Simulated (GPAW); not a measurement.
**Se on a S site in VS2 monolayer: the Se K absorption edge**

What would an atomic-resolution core-loss or X-ray measurement see at and around this defect? System: Se on a S site in VS2 monolayer.

Main program and level: GPAW 26.7.0; X-ray absorption from dipole matrix elements to empty bands, plane-wave PAW PBE.

### 1. Starting point

The cell holds 21 atoms: 7 V, 1 Se and 13 S. Cell: a = 8.387 Å, b = 8.387 Å, c = 12.570 Å, α = 90.0°, β = 90.0°, γ = 120.0°. It derives from VS2. Se on a S site, neutral, in a 21-site supercell of VS2 monolayer. Vacuum lies along c.

### 2. Relaxation

The cell was built by hand, so its atoms are relaxed first: near-edge features follow bond lengths closely.

Contents of relax.py:

```python
import numpy as np
from ase import Atoms
from ase.parallel import parprint, paropen
from gpaw import GPAW, PW, FermiDirac, Mixer, MixerDif, setup_paths
from ase.optimize import BFGS

atoms = Atoms('V7SeS13',
    cell=[[-7.925, 2.74530053, 0],
     [1.585, -8.23590159, 0],
     [0, 0, 12.57]],
    scaled_positions=[[0, 0, 0.5],
     [0.4285714, 0.1428571, 0.5],
     [0.8571429, 0.2857143, 0.5],
     [0.2857143, 0.4285714, 0.5],
     [0.7142857, 0.5714286, 0.5],
     [0.1428571, 0.7142857, 0.5],
     [0.5714286, 0.8571429, 0.5],
     [0.7619048, 0.8095238, 0.6181384],
     [0.1904762, 0.952381, 0.6181384],
     [0.6190476, 0.0952381, 0.6181384],
     [0.047619, 0.2380952, 0.6181384],
     [0.4761905, 0.3809524, 0.6181384],
     [0.9047619, 0.5238095, 0.6181384],
     [0.3333333, 0.6666667, 0.6181384],
     [0.7619048, 0.8095238, 0.3818616],
     [0.1904762, 0.952381, 0.3818616],
     [0.6190476, 0.0952381, 0.3818616],
     [0.047619, 0.2380952, 0.3818616],
     [0.4761905, 0.3809524, 0.3818616],
     [0.9047619, 0.5238095, 0.3818616],
     [0.3333333, 0.6666667, 0.3818616]],
    pbc=True)
atoms.calc = GPAW(legacy_gpaw=True, mode=PW(400, force_complex_dtype=True), xc='PBE', setups={},
    kpts={'size': (2, 2, 1), 'gamma': True}, occupations=FermiDirac(0.08),
    charge=0, mixer=Mixer(0.05, 8, 50), maxiter=150,
    convergence={'density': 0.0001, 'eigenstates': 1e-6}, txt='relax.txt')
steps = []
opt = BFGS(atoms, logfile='-')
opt.attach(lambda: steps.append([atoms.get_potential_energy(), float(np.linalg.norm(atoms.get_forces(), axis=1).max())]))
done = opt.run(fmax=0.06, steps=35)
out = dict(done=bool(done), steps=steps, frac=atoms.get_scaled_positions().tolist())
import json
with paropen('out.json', 'w') as f:
    json.dump(out, f)
```

Command:

```bash
OMP_NUM_THREADS=1 mpirun -n 4 gpaw python relax.py
```

Numbers of over 12 decimals in the logs are rounded to 6 here.

Log:

```text
Input parameters:
  convergence: {density: 0.0001,
                eigenstates: 1e-06}
  kpts: {gamma: True,
         size: (2, 2, 1)}
  maxiter: 150
  mixer: {backend: pulay,
          beta: 0.05,
          method: separate,
          nmaxold: 8,
          weight: 50}
  mode: {ecut: 400.0,
         force_complex_dtype: True,
         name: pw}
  occupations: {fixmagmom: False,
                name: fermi-dirac,
[...]
19 S     0.01240   -0.00066   -0.03129
 20 S    -0.00659   -0.01038   -0.03103
Step     Time          Energy          fmax
BFGS:    0 23:10:54     -133.784172        2.525911
BFGS:    1 23:11:42     -133.908573        1.696966
BFGS:    2 23:12:31     -134.011802        0.458990
BFGS:    3 23:13:03     -134.021000        0.235197
[...]
BFGS:   10 23:16:48     -134.038978        0.061683
BFGS:   11 23:17:16     -134.039485        0.040220
[key lines of the parts left out:]
Converged after 8 iterations.
Dipole moment: (18.878305, -21.141528, 0.030478) |e|*Ang
Free energy:   -134.039485
Fermi level: -0.06316
```

It took 7.6 min on 4 MPI ranks of Arm Neoverse V1, shared host; peak memory 0.56 GiB; 30 min of CPU time.

In 11 steps the energy fell by 251 meV (energies extrapolated to zero smearing) and the largest force to 0.040 eV/Å. Atom 8 (Se; the text counts from 1, the script from 0) is among those that moved most, by 0.18 Å.

### 3. The field without a hole

The ground state comes first: it tells whether the system has a gap, which decides how the excited electron is treated.

Contents of scf.py:

```python
import numpy as np
from ase import Atoms
from ase.parallel import parprint, paropen
from gpaw import GPAW, PW, FermiDirac, Mixer, MixerDif, setup_paths
from gpaw.test import gen
setup_paths.insert(0, '.')
gen('Se', name='nch1s', xcname='PBE', corehole=(1, 0, 0), write_xml=True)
from gpaw.mpi import world
world.barrier()

atoms = Atoms('V7SeS13',
    cell=[[-7.925, 2.74530053, 0],
     [1.585, -8.23590159, 0],
     [0, 0, 12.57]],
    scaled_positions=[[0.0038373, 0.0029943, 0.4989285],
     [0.4285711, 0.1428568, 0.498878],
     [0.8573517, 0.2855906, 0.4990148],
     [0.2858374, 0.4289038, 0.4990162],
     [0.7134424, 0.5675913, 0.4989283],
     [0.1425244, 0.7140765, 0.4990152],
     [0.5684336, 0.8579854, 0.4989283],
     [0.7619049, 0.8095235, 0.6321709],
     [0.1913617, 0.9527079, 0.6174575],
     [0.6187196, 0.0957956, 0.6174573],
     [0.0485054, 0.2391211, 0.6175438],
     [0.4756317, 0.3800664, 0.6174578],
     [0.9049004, 0.5229221, 0.6175432],
     [0.3323073, 0.6665287, 0.6175436],
     [0.7619036, 0.8095239, 0.3856765],
     [0.1909185, 0.9521451, 0.3807996],
     [0.6192832, 0.0959162, 0.3808002],
     [0.0476639, 0.2386533, 0.3808808],
     [0.4755109, 0.3805093, 0.3808002],
     [0.9052745, 0.5237644, 0.3808813],
     [0.3327762, 0.6661536, 0.38088]],
    pbc=True)
atoms.calc = calc = GPAW(legacy_gpaw=True, mode=PW(400, force_complex_dtype=True), xc='PBE', setups={7: 'nch1s'},
    kpts={'size': (2, 2, 1), 'gamma': True}, occupations=FermiDirac(0.05),
    charge=0, mixer=Mixer(0.05, 8, 50), maxiter=150,
    convergence={'density': 0.0001, 'eigenstates': 1e-6}, txt='scf.txt')
energy = atoms.get_potential_energy() + calc.get_reference_energy()
ef = calc.get_fermi_level()
out = dict(energy=energy, fermi=ef, forces=atoms.get_forces().tolist())
parprint(f'all-electron energy {energy:.4f} eV, Fermi level {ef:.4f} eV')
ev = np.array([[calc.get_eigenvalues(k, s) for k in range(len(calc.get_ibz_k_points()))] for s in range(calc.get_number_of_spins())])
out['homo'], out['lumo'], out['counts'] = ev[ev < ef].max(), ev[ev > ef].min(), sorted(set((ev < ef).sum((0, 2)).tolist()))
out['filled'] = (ev[:, 0] < ef).sum(1).tolist()
import json
with paropen('out.json', 'w') as f:
    json.dump(out, f)
```

Command:

```bash
OMP_NUM_THREADS=1 mpirun -n 4 gpaw python scf.py
```

Log:

```text
Input parameters:
  convergence: {density: 0.0001,
                eigenstates: 1e-06}
  kpts: {gamma: True,
         size: (2, 2, 1)}
  maxiter: 150
  mixer: {backend: pulay,
          beta: 0.05,
          method: separate,
          nmaxold: 8,
          weight: 50}
  mode: {ecut: 400.0,
         force_complex_dtype: True,
         name: pw}
  occupations: {fixmagmom: False,
                name: fermi-dirac,
                width: 0.05}
  setups: {7: nch1s}
  xc: PBE

Initialize ...

[... PAW data sets ...]

Reference energy: -387996.060580  # eV

Spin-paired calculation

[... convergence settings ...]
Symmetries present (total): 1
  [... symmetry matrices ...]

4 k-points: 2 x 2 x 1 Monkhorst-Pack grid + [1/4,1/4,0.000000]
4 k-points in the irreducible part of the Brillouin zone
       k-points in crystal coordinates                weights
   0:     0.00000000    0.00000000    0.00000000          1/4
   1:     0.00000000    0.50000000    0.00000000          1/4
   2:     0.50000000    0.00000000    0.00000000          1/4
   3:     0.50000000    0.50000000    0.00000000          1/4

Wave functions: Plane wave expansion
  Cutoff energy: 400.000 eV
  Number of coefficients (min, max): 13907, 13962
  Pulay-stress correction: 0.000000 eV/Ang^3 (de/decut=0.000000)
  Using FFTW library
  Wavefunction extrapolation:
    Improved wavefunction reuse through dual PAW basis

Occupation numbers: Fermi-Dirac:
  width: 0.0500  # eV

Eigensolver
   Davidson(niter=2)

Densities:
  Coarse grid: 40*40*60 grid
  Fine grid: 80*80*120 grid
  Total Charge: 0.000000

Density mixing:
  Method: separate
  Backend: pulay
  Linear mixing parameter: 0.05
  old densities: 8
  Width of damping distribution: 1.1
  Damping of long wavelength oscillations: 50

[... Hamiltonian set-up ...]
Number of atoms: 21
Number of atomic orbitals: 147
Number of bands in calculation: 109
Number of valence electrons: 175
Bands to converge: occupied

... initialized

Initializing position-dependent things.

Density initialized from atomic densities
Creating initial wave functions:
  109 bands from LCAO basis set

                S

           S      S       S
            VSe     V      V
              V S   S V
                      S
           S    V S     V S
             S      S

                      S

Atomic positions and initial magnetic moments

Positions:
   0 V     -0.025665   -0.014126    6.271531    ( 0.0000,  0.0000,  0.0000)
   1 V     -3.169998    0.000002    6.270896    ( 0.0000,  0.0000,  0.0000)
   2 V     -6.341851    0.001592    6.272616    ( 0.0000,  0.0000,  0.0000)
   3 V     -1.585449   -2.747700    6.272634    ( 0.0000,  0.0000,  0.0000)
   4 V     -4.754399   -2.716012    6.271529    ( 0.0000,  0.0000,  0.0000)
   5 V      0.002305   -5.489791    6.272621    ( 0.0000,  0.0000,  0.0000)
   6 V     -3.144929   -5.505762    6.271529    ( 0.0000,  0.0000,  0.0000)
[...]
18 S     -3.165317   -1.828417    4.786659    ( 0.0000,  0.0000,  0.0000)
  19 S     -6.344134   -1.828421    4.787678    ( 0.0000,  0.0000,  0.0000)
  20 S     -1.581398   -4.572805    4.787662    ( 0.0000,  0.0000,  0.0000)

Unit cell:
           periodic     x           y           z      points  spacing
  1. axis:    yes   -7.925000    2.745301    0.000000    40     0.1816
  2. axis:    yes    1.585000   -8.235902    0.000000    40     0.1816
  3. axis:    yes    0.000000    0.000000   12.570000    60     0.2095

  Lengths:   8.387032   8.387032  12.570000
  Angles:   90.000000  90.000000 120.000000

Effective grid spacing dv^(1/3) = 0.1998

iter:   1  -136.247011
iter:   2  -136.630840   -0.25  -1.28
iter:   3  -135.939103   -1.02  -1.28
iter:   4  -133.987574   -1.05  -1.32
iter:   5  -134.297898   -1.07  -1.53
iter:   6  -134.083532   -2.01  -1.72
iter:   7  -133.952295   -2.08  -1.89
iter:   8  -133.937868   -2.56  -2.20
iter:   9  -133.904324c  -2.77  -2.32
iter:  10  -133.910754c  -3.46  -2.65
iter:  11  -133.905611c  -4.00  -2.61
iter:  12  -133.902825c  -3.84  -2.74
iter:  13  -133.902972c  -3.73  -2.90
iter:  14  -133.902870c  -4.40  -3.41
iter:  15  -133.902660c  -4.93  -3.49
iter:  16  -133.902559c  -5.39  -3.64
iter:  17  -133.902539c  -5.52  -3.80
iter:  18  -133.902581c  -5.69  -3.87
iter:  19  -133.902571c  -6.30c -4.01c

Converged after 19 iterations.

Dipole moment: (18.877919, -21.141723, 0.030596) |e|*Ang

Energy contributions relative to reference atoms: (reference = -387996.060580)

Kinetic:        +66.991554
Potential:      -82.249924
External:        +0.000000
XC:            -120.065495
Entropy (-ST):   -0.098376
Local:           +1.470482
SIC:             +0.000000
--------------------------
Free energy:   -133.951759
Extrapolated:  -133.902571

Showing only first 2 kpts
 Kpt  Band  Eigenvalues  Occupancy
  0    85     -0.17393    1.71696
  0    86     -0.17200    1.70744
  0    87     -0.17199    1.70740
  0    88     -0.14917    1.57424

  1    85     -0.28035    1.96152
  1    86     -0.27423    1.95661
  1    87      0.13382    0.02543
  1    88      0.15149    0.01793

Fermi level: -0.08379

No gap
No difference between direct/indirect transitions

Forces in eV/Ang:
  0 V     0.01456    0.00447    0.03929
  1 V     0.00003   -0.00001    0.02749
  2 V     0.00067    0.00419    0.02752
  3 V    -0.00393   -0.00155    0.02734
  4 V    -0.00335   -0.01482    0.03932
  5 V     0.00323   -0.00267    0.02738
  6 V    -0.01115    0.01035    0.03933
[...]
18 S    -0.01181    0.00158   -0.04240
 19 S     0.00663    0.00139   -0.04654
 20 S    -0.00203   -0.00645   -0.04634
Scalar-relativistic atomic PBE calculation for Se (Selenium, Z=34)
Core hole in 1s state (1s occupation: 2.0)
600 radial gridpoints.
|------------------------------------------------|
|------------------------------------------------|
[... the atom generator's iteration count ...]

Energy contributions:
-------------------------
Kinetic:    +2477.789467
XC:           -87.790224
Potential:  -4819.259293
-------------------------
Total:      -2429.260050

state      eigenvalue         ekin         rmax
-----------------------------------------------
1s^2.0 :  -459.242753   587.200225        0.029
2s^2.0 :   -59.035804   114.329805        0.165
2p^6.0 :   -51.951958   111.151680        0.132
3s^2.0 :    -7.842399    26.895981        0.502
3p^6.0 :    -5.622421    24.303443        0.500
3d^10.0:    -1.952373    19.200755        0.453
4s^2.0 :    -0.634914     3.625453        1.511
4p^4.0 :    -0.239319     2.237064        1.809
-----------------------------------------------
(units: Bohr and Hartree)

Generating PAW setup
Kinetic energy of the core from tauc = 2492.234148
Cutoffs:
rc(s)=1.600
rc(p)=1.900
rc(d)=1.600
rc(vbar)=1.440
rc(comp)=1.600
rc(nct)=1.900

Kinetic energy of the core states: 2461.590304
Charge: 0.0
Core electrons: 28.0
Valence electrons: 6.0
Pseudo-core charge: 1.078259
Shape function alpha=3.906
Pseudo-electron charge 7.368440
state    eigenvalue         norm
--------------------------------
4s(2) :    -0.634914     1.091049
*s    :     0.365086
4p(4) :    -0.239319     1.027021
*p    :     0.760681
*d    :     0.000000
--------------------------------

Diagonalizing with gridspacing h=0.050

state   all-electron     PAW
-------------------------------
4s:      -0.634914    -0.635422
4p:      -0.239319    -0.239692
*d:                    0.039336
*f:                    0.072876
-------------------------------
all-electron energy -388129.9632 eV, Fermi level -0.0838 eV
```

Wall time 70 s (4 MPI ranks); peak memory 0.5 GiB.

The mesh shows no gap, so the system is treated as a metal and the core electron is put at the Fermi level (neutral cell).

### 4. Reference energy of the cell

The photon energy needs a difference of total energies, so the cell and mesh of the coming hole run are first run without a hole.

Changes to scf.py since step 3:

```diff
@@ -37,3 +37,3 @@
 atoms.calc = calc = GPAW(legacy_gpaw=True, mode=PW(400, force_complex_dtype=True), xc='PBE', setups={7: 'nch1s'},
-    kpts={'size': (2, 2, 1), 'gamma': True}, occupations=FermiDirac(0.05),
+    kpts={'size': (2, 2, 1), 'gamma': True}, occupations=FermiDirac(0.1),
     charge=0, mixer=Mixer(0.05, 8, 50), maxiter=150,
```

Log:

```text
Input parameters:
  convergence: {density: 0.0001,
                eigenstates: 1e-06}
  kpts: {gamma: True,
         size: (2, 2, 1)}
  maxiter: 150
  mixer: {backend: pulay,
          beta: 0.05,
          method: separate,
          nmaxold: 8,
          weight: 50}
  mode: {ecut: 400.0,
         force_complex_dtype: True,
         name: pw}
  occupations: {fixmagmom: False,
                name: fermi-dirac,
[...]
4s(2) :    -0.634914     1.091049
*s    :     0.365086
4p(4) :    -0.239319     1.027021
*p    :     0.760681
*d    :     0.000000
--------------------------------

Diagonalizing with gridspacing h=0.050

state   all-electron     PAW
-------------------------------
4s:      -0.634914    -0.635422
4p:      -0.239319    -0.239692
*d:                    0.039336
*f:                    0.072876
-------------------------------
all-electron energy -388129.9356 eV, Fermi level -0.0607 eV
[key lines of the parts left out:]
Converged after 21 iterations.
Dipole moment: (18.878760, -21.141973, 0.030401) |e|*Ang
Free energy:   -134.128652
Fermi level: -0.06068
```

Wall time 77 s (4 MPI ranks); peak memory 0.5 GiB.

Reference energy: -388129.936 eV with the cores included.

[end of part 1 of 3]

[Banner, clock and machine lines of the logs are left out without a mark of their own.]

[Logs are printed without paths, hosts, clocks, repeated set-up lines and the standing remarks that a program may print on its own settings, such as how far it seeks lower states.]

[Hosts, paths, dates, database ids (printed as entryN), source tags and the programs' standing remarks are cut or masked in the printed files.]

[Lists of maxima count a maximum above −3 eV only where it reaches 4 % of the highest in the window and stands out from its surroundings by 2 % of it (1.5 % where it reaches 55 %); shoulders and weaker maxima are passed over, and of the rest the first, up to two pre-edge ones and the few strongest are named.]
